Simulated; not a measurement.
# Photoemission of a SiC sheet with a substitutional Ni in every 18 sites, part 3 of 3

Wanted: the XPS lines and the band structure of a SiC sheet with a substitutional Ni in every 18 sites.

DFT, PBEsol, plane-wave PAW, default files, scalar-relativistic (the session's first sound run).

So far, gap on the path (eV): step 2 (the plain sheet) 2.51.

In doubt: the core-hole state may not be the lowest (step 5), which bears on core levels.

### Step 6. With LDA

This step: DFT, LDA, plane-wave PAW, default files, scalar-relativistic.

The run is repeated with LDA on the same cell, to see how much the levels hang on the functional.

Contents of input.yaml:

```yaml
crystal:
  lattice:
    - [9.285, 0.0, 0.0]
    - [-4.6425, 8.0410458741, 0.0]
    - [0.0, 0.0, 14.6284496723]
  atoms:
    - { symbol: Ni, position: [0.5526341882, 0.7724126896, 0.5712479141], spin: 1.0 }
    - { symbol: Si, position: [0.7763551909, 0.2197349402, 0.4796569202] }
    - { symbol: C, position: [0.889406557, 0.110393392, 0.4808587936] }
    - { symbol: C, position: [0.556294301, 0.4463485725, 0.4715442963] }
    - { symbol: Si, position: [0.1099134885, 0.5560829922, 0.4731080698] }
    - { symbol: C, position: [0.8914790096, 0.7779254067, 0.4719336343] }
    - { symbol: Si, position: [0.1118420889, 0.8908316786, 0.4676651958] }
    - { symbol: C, position: [0.219344926, 0.7779764829, 0.4719854283] }
    - { symbol: Si, position: [0.7900512822, 0.8902335878, 0.5051846402], spin: 0.3 }
    - { symbol: Si, position: [0.7791080519, 0.5560279515, 0.4730196036] }
    - { symbol: Si, position: [0.4331650289, 0.8903267427, 0.5051015256], spin: 0.3 }
    - { symbol: Si, position: [0.4468879492, 0.5607672044, 0.4778374534], spin: 0.3 }
    - { symbol: C, position: [0.2230157812, 0.11311277, 0.4702108842] }
    - { symbol: Si, position: [0.4447932104, 0.2232641251, 0.4720837924] }
    - { symbol: C, position: [0.2230145486, 0.4463799763, 0.4717461178] }
    - { symbol: C, position: [0.5539470554, 0.1104374868, 0.4807063377] }
    - { symbol: C, position: [0.8876106804, 0.4422419132, 0.4713553223] }
    - { symbol: Si, position: [0.1114077107, 0.2232891485, 0.4722160425] }
magnetization:
  spin_polarized: true
kpoints:
  mp_grid: { grid: [6, 6, 1] }
scf:
  occupations: { method: fermi_dirac, width: 0.03 }
  n_extra_bands: 21
hamiltonian:
  xc: lda
  pseudopotentials: { kind: paw }
output:
  forces: true
  write_potential: true
  volumetric_format: []
  eigenstates:
    kpoints:
      - [0.0, 0.0, 0.0]
      - [-0.0625, -0.0625, 0.0]
      - [-0.125, -0.125, 0.0]
      - [-0.1875, -0.1875, 0.0]
      - [-0.25, -0.25, 0.0]
      - [-0.3125, -0.3125, 0.0]
      # [... 29 more points ...]
      - [0.125, -0.25, 0.0]
      - [0.0625, -0.125, 0.0]
    e_range: [-10.0, 5.0]
    unfold: { supercell_matrix: [[3, 0, 0], [0, 3, 0], [0, 0, 1]] }
efield:
  axis: 3
  dipole_correction: true
```

On the command line:

```console
$ dft run input.yaml --threads 4 --pin off --max-ram 14336MiB --backend cpu --events-out ev --progress --plain --runs-dir out
```

Elapsed: 8.1 min, on 4 threads of Arm Neoverse V1, shared host; peak memory 4.1 GiB.

Numbers from this step:

```
free energy               : -13185.0947 eV
energy at zero smearing   : -13185.0870 eV
smearing term TS          : 0.01538 eV
Fermi energy              : -1.701 eV
magnetization             : 1.573 μB
absolute magnetization    : 1.602 μB
work function, upper face : 4.271 eV
work function, lower face : 4.443 eV
```

A(k,E), total, spin up over k along the path and E. Zero: Fermi level.

Ten even steps from '_' (0.00 eV⁻¹) to '@' (1.90 eV⁻¹), each cell a mean:
```
..........--**++::::::--------::..::****--::....::--..__....
______..::--..--==--..::::::..::====--==**==++++--..________
______----..____..--========++==::......--==......______..__
--==++::__________....::::::::......______::========--==----
....____________________....__________________..............
....________________..........__________________............
::::....________......::::::..........................::::::
....__________________________________________........__....
::----..____________________________________....----====--::
....--++--..______................______..--++==--::........
::::::::++==::::--==**@@@@@@##++==------++==::::::::::::::::
........::==**==****++==--==++**++++**%%==--::::::..........
____........++@@**==::..__....--++##**==++++++====::....____
________..------++****==--==++**++::::....__....::--..______
______..++--::::..__..::--::..__::::______________::==______
....==++..::--..__________________..::______________..==::..
--==::______________________________::::______________..----
--..__::==::..________________________--::______________..--
__..==--________________________________::::________________
**++::....________________________________::--..::--++++****
........__________________________________..--++++==::......
____________________________________________________________
```
Columns: k along the path (Å⁻¹) from 0 to 3.20; rows upwards: E (eV) from -9.7 to 4.04.

Peaks of A(k,E) at the labelled points: for each region the eleven nearest the zero at most, each over 6 % of that point's highest, less those above the energy where the solved bands run out; weight and spread sum the levels within three half widths or 0.3 eV, so near peaks share levels. Peaks of the spectral function:

```
point  weight on  E (eV)  A (1/eV)  weight near the peak  rms spread of levels (eV)
    K      total   -2.34     1.074                  0.59                      0.191
    K      total   -2.08     0.927                 0.426                      0.129
    K      total   -1.58      1.14                 0.455                      0.083
    K      total   -1.44      1.23                 0.455                      0.083
    K      total    -0.9     3.408                 0.916                      0.023
    K      total       0     1.068                 0.327                      0.054
    K      total    0.42     1.264                 0.485                      0.144
    K      total    0.72     0.963                 0.496                      0.179
    K      total     0.9     0.938                 0.352                      0.091
    K      total    1.74     3.295                 1.301                      0.096
    K      total    2.28     0.634                 0.138                      0.025
    Γ      total   -2.36     6.412                 2.862                      0.143
    Γ      total   -2.08     2.329                 1.946                      0.115
    Γ      total    -1.6     0.462                  0.12                      0.083
    Γ      total   -1.44     0.402                  0.12                      0.083
    Γ      total       0     0.908                 0.285                      0.054
    Γ      total    0.42     1.087                 0.395                      0.141
    Γ      total    0.72     0.712                 0.355                      0.181
    Γ      total     0.9     0.647                 0.242                      0.091
    Γ      total    1.56     1.091                 0.448                      0.088
    Γ      total     1.7     1.208                 0.448                      0.088
    Γ      total     2.3     4.533                 1.223                      0.025
    M      total   -2.26     1.293                 0.595                       0.16
    M      total   -1.58     4.577                  1.51                      0.079
    M      total   -0.42     0.849                 0.329                      0.125
    M      total   -0.14     1.026                 0.513                      0.154
    M      total   -0.08     1.074                 0.339                      0.056
    M      total    0.26     0.801                 0.272                       0.12
    M      total     0.5     0.657                 0.379                      0.179
    M      total    0.68     0.595                 0.221                      0.093
    M      total    1.72     3.935                  1.37                      0.059
    M      total    2.26      0.65                 0.258                      0.139
    M      total    2.34     0.631                 0.211                      0.113
```

From the Fermi level. Table of planar mean, electrostatic potential by z:

```
z (Å)  planar mean, electrostatic potential (eV)
  0.0                                       4.32
  0.5                                       4.38
  1.0                                       4.44
  1.5                                       4.44
  2.0                                       4.44
  2.5                                       4.44
  3.0                                       4.44
  3.5                                       4.44
  4.0                                       4.43
  4.5                                       4.40
  5.0                                       4.23
  5.5                                       3.52
  6.0                                      0.661
  6.5                                      -10.3
  7.0                                      -19.5
  7.5                                      -9.38
  8.0                                      -1.22
  8.5                                       1.55
  9.0                                       3.25
  9.5                                       4.04
 10.0                                       4.20
 10.5                                       4.25
 11.0                                       4.27
 11.5                                       4.27
 12.0                                       4.27
 12.5                                       4.27
 13.0                                       4.27
 13.5                                       4.27
 14.0                                       4.27
```

Levels are drawn here with a half width of 0.08 eV, so heights of A(k,E) don't compare between steps with other widths.

Side by side:

```csv
quantity,this run,base run,difference
"work function, upper face (eV)",4.2713,4.067,0.204
"work function, lower face (eV)",4.4427,4.2483,0.194
```

One result that differs is the work function, upper face, 4.27 eV against 4.07 eV.

The cell carries a net spin moment of 1.57 μB and an absolute one of 1.60 μB.

### Step 7. Outcome

| Item | Value |
| --- | --- |
| work function | 4.07 eV (other face 4.25 eV) |
| Ni 3d centre of the filled part above −10 eV, from the plotted curve, centre | -2.67 eV |
| C core shifts among the listed atoms, from the last listed one | -0.38 to +0.00 eV |
| Si core shifts among the listed atoms, from the last listed one | -0.78 to +0.00 eV |

**Reading.** The Fermi level of a SiC sheet with a substitutional Ni in every 18 sites lies 4.07 eV (other face 4.25 eV) below the vacuum. Core shifts: C -0.38 to +0.00 eV; Si -0.78 to +0.00 eV. Among the sites run, the most bound C 1s level is that of C13 (far), bonded to 3 Si; the least bound, 0.38 eV shallower, that of C8 (next shell), bonded to 3 Si. Among the sites run, the most bound Si 2p level is that of Si18 (far), bonded to 3 C; the least bound, 0.78 eV shallower, that of Si11 (centre), bonded to 2 C and 1 Ni. That is the order that electronegative neighbours give as a rule, though screening of the hole enters too. At 21.2 eV the valence spectrum has its highest listed peaks within 10.8 eV at 1.6 eV (C 2p), 2.4 eV (C 2p), 3.0 eV (C 2p), 3.7 eV (C 2p) and 5.9 eV (C 2p). At 1486.7 eV the valence spectrum has its highest listed peaks within 13 eV at 2.4 eV (Ni 3d), 8.1 eV (Si 3s), 11.7 eV (C 2s) and 12.7 eV (mixed, C 2s leading). The shell named is the one with most of the intensity, cross sections included, not always the one with most states there. In the main run, from 1486.7 eV towards hard X-rays the Si 3s share grows by 33 points, as its cross section falls more slowly with photon energy than those of the shells it gains on. With LDA, the work function moves from 4.07 to 4.27 eV. The state is magnetic, reached from one typed start; no other magnetic start was tried.

[Logs are printed without paths, hosts, clocks, repeated set-up lines and the standing remarks that a program may print on its own settings, such as how far it seeks lower states.]

[Hosts, paths, dates, database ids (printed as entryN), source tags and the programs' standing remarks are cut or masked in the printed files.]

[Maps of the electrostatic potential energy from the program leave out the sawtooth potential of an applied field or a dipole correction, so their vacuum need not be flat; work functions include it.]
